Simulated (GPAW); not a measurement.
# 1T-CaBr2 monolayer in an electric field, part 2 of 2

Wanted: the out-of-plane polarisability of 1T-CaBr2 monolayer.

GPAW 26.7.0; GPAW, PAW setups; layer in a repeated cell with vacuum, relaxation of atoms and in-plane cell (the session's first sound run).

So far. Step 5 (Field on): The dipole is now -0.0372 e Å, against 4.2e-4 in the run without a field. Step 8 (In a field): The dipole is now 0.0372 e Å, against 4.2e-4 in the run without a field.

### Step 9. Field on

Level of this step: GPAW, PAW setups; slab in vacuum (GPAW).

File run.py:

```python
import json
import numpy as np
from ase import Atoms
from gpaw import GPAW, PW
from gpaw.external import ConstantElectricField

slab = Atoms(
    ['Br', 'Ca', 'Br'],
    positions=[
        [2.14906, 1.24076, 8.00000],
        [0.00000, -0.00000, 9.56162],
        [-0.00000, 2.48152, 11.12324]],
    cell=[[4.29812, -0.0, 0.0], [-2.14906, 3.72228, 0.0], [0.0, 0.0, 19.1232]],
    pbc=[True, True, False])

slab.calc = GPAW(mode=PW(400), xc='PBE', kpts={'size': (9, 9, 1), 'gamma': True},
                 occupations={'name': 'fermi-dirac', 'width': 0.05}, nbands='160%',
                 convergence={'density': 1e-05}, maxiter=200,
                 poissonsolver={'dipolelayer': 'xy'},
                 external=ConstantElectricField(0.2, [0, 0, 1]),
                 symmetry={'tolerance': 1e-3}, txt='slab.txt')
result = {}
energy = slab.get_potential_energy()
fermi = slab.calc.get_fermi_level()
v = slab.calc.get_electrostatic_potential().mean((0, 1)) - fermi
n = slab.calc.get_pseudo_density().mean((0, 1))
L = slab.cell[2, 2]
z = np.arange(len(v)) * L / len(v)
low, high = slab.positions[:, 2].min(), slab.positions[:, 2].max()
below, above = np.interp([low - 5.8, high + 5.8], z, v)
slopes = [np.interp(x, z, np.gradient(v, z)) for x in (low - 5.8, high + 5.8)]
eps = np.array([[slab.calc.get_eigenvalues(k, s) for k in range(len(slab.calc.get_ibz_k_points()))]
                for s in range(slab.calc.get_number_of_spins())]) - fermi
top, bottom = eps[eps < 0].max(), eps[eps > 0].min()
dipole = slab.get_dipole_moment()[2]
print(f'energy {energy:.4f} eV, Fermi level {fermi:.4f} eV, dipole {dipole:.5f} e A')
print(f'potential 5.8 A off the faces, from the Fermi level: lower {below:.4f} eV, upper {above:.4f} eV')
print(f'slope of the potential there: lower {slopes[0]:.5f}, upper {slopes[1]:.5f} eV/A')
print(f'nearest levels on the mesh: {top:.4f} and {bottom:.4f} eV')
print('magnetic moment', round(slab.get_magnetic_moment(), 3))
result.update(energy=energy, fermi=fermi, dipole=dipole, below=below, above=above, slopes=slopes, edges=[top, bottom],
              z=z.tolist(), v=v.tolist(), n=n.tolist(), positions=slab.positions.tolist(),
              forces=slab.get_forces(apply_constraint=False).tolist(), moments=slab.get_magnetic_moments().tolist())
json.dump(result, open('result.json', 'w'))
```

Started as:

```console
$ OMP_NUM_THREADS=1 OPENBLAS_NUM_THREADS=1 python run.py
```

The program printed:

```text
energy -11.4467 eV, Fermi level -2.8013 eV, dipole 0.07435 e A
potential 5.8 A off the faces, from the Fermi level: lower 5.7981 eV, upper 4.9571 eV
slope of the potential there: lower -0.00001, upper 0.00000 eV/A
nearest levels on the mesh: -2.2287 and 2.8023 eV
magnetic moment 0.0
```

Run time: 43 s. Hardware: 1 thread of Intel Xeon Platinum 8488C (Sapphire Rapids), shared host; peak memory 0.3 GiB.

The dipole is now 0.0744 e Å, against 4.2e-4 in the run without a field.

### Step 10. Field on

Edit run.py of step 9 so:

```diff
@@ -19,3 +19,3 @@
                  poissonsolver={'dipolelayer': 'xy'},
-                 external=ConstantElectricField(0.2, [0, 0, 1]),
+                 external=ConstantElectricField(0.3, [0, 0, 1]),
                  symmetry={'tolerance': 1e-3}, txt='slab.txt')
```

The program printed:

```text
energy -11.4560 eV, Fermi level -2.7935 eV, dipole 0.11156 e A
potential 5.8 A off the faces, from the Fermi level: lower 6.0014 eV, upper 4.7396 eV
slope of the potential there: lower -0.00002, upper -0.00000 eV/A
nearest levels on the mesh: -2.2339 and 2.7919 eV
magnetic moment 0.0
```

Elapsed: 38 s, on 1 thread; peak memory 0.29 GiB.

The dipole is now 0.112 e Å, against 4.2e-4 in the run without a field.

### Step 11. The series

The members are put on one axis.

This step: induced dipole against applied field (GPAW 26.7.0).

Table of dipole along the normal by field:

| field (V/Å) | dipole along the normal (e·Å) |
| --- | --- |
| -0.200 | -0.0744 |
| -0.100 | -0.0372 |
| -0.050 | -0.0186 |
| 0.000 | 4.2e-4 |
| 0.050 | 0.0186 |
| 0.100 | 0.0372 |
| 0.200 | 0.0744 |
| 0.300 | 0.112 |

### Step 12. A changed run

One more run, with changed settings.

This step: GPAW, PAW setups; slab in vacuum (GPAW 26.7.0).

Edit run.py of step 10 so:

```diff
@@ -4,3 +4,2 @@
 from gpaw import GPAW, PW
-from gpaw.external import ConstantElectricField
 
@@ -15,7 +14,6 @@
 
-slab.calc = GPAW(mode=PW(400), xc='PBE', kpts={'size': (9, 9, 1), 'gamma': True},
+slab.calc = GPAW(mode=PW(400), xc='pbe96', kpts={'size': (9, 9, 1), 'gamma': True},
                  occupations={'name': 'fermi-dirac', 'width': 0.05}, nbands='160%',
-                 convergence={'density': 1e-05}, maxiter=200,
+                 convergence={'density': 1e-05}, maxiter=100,
                  poissonsolver={'dipolelayer': 'xy'},
-                 external=ConstantElectricField(0.3, [0, 0, 1]),
                  symmetry={'tolerance': 1e-3}, txt='slab.txt')
```

The program printed:

```text
NameError: Unknown functional: pbe96.
```

The job ended after 0.86 s (1 thread; peak memory 0.1 GiB).

The program refused the input before any cycle.

The program's message: “NameError: Unknown functional: pbe96.”

The change that led to it: xc = "pbe96".

### Step 13. Summary of results

| Property | Result |
| --- | --- |
| work function, upper and lower face (Fermi level placed in the gap by the smearing) | 5.055 and 5.060 eV |
| ionisation energy from the upper face (highest filled level on the mesh) | 7.61 eV |
| electron affinity from the upper face (lowest empty Kohn-Sham level on the mesh) | 2.57 eV |
| dipole along the normal | 4.2e-4 e Å |
| induced dipole per field | 0.372 e Å per V/Å |
| out-of-plane polarisability per area, α/(ε0 A) | 4.21 Å |

The field induces 0.372 e Å per V/Å, a polarisable thickness α/(ε0 A) of 4.21 Å beside 3.12 Å between the outermost nuclei. A perfect conductor would give the distance between its two image planes; a dielectric of thickness t gives t(1 - 1/ε). The levels nearest the Fermi level on the mesh lie 5.04 eV apart, so the slab is gapped there: the smearing puts the Fermi level inside the gap, and from either face the ionisation energy is the work function plus 2.6 eV. Both are Kohn-Sham levels on the mesh, and semilocal gaps are too small, so the affinity tends to come out too large and the ionisation energy too small. The induced dipole is linear in the field over this range. The small printed dipole stands for a step of -4.8 meV from the lower to the upper face, and the probes find -5.1 meV; values this small are near the numerical noise of both. The layer's cell and atoms come from the relaxation; spin-orbit coupling and temperature are left out.

[Logs are printed without paths, hosts, clocks, repeated set-up lines and the standing remarks that a program may print on its own settings, such as how far it seeks lower states.]

[Hosts, paths, dates, database ids (printed as entryN), source tags and the programs' standing remarks are cut or masked in the printed files.]
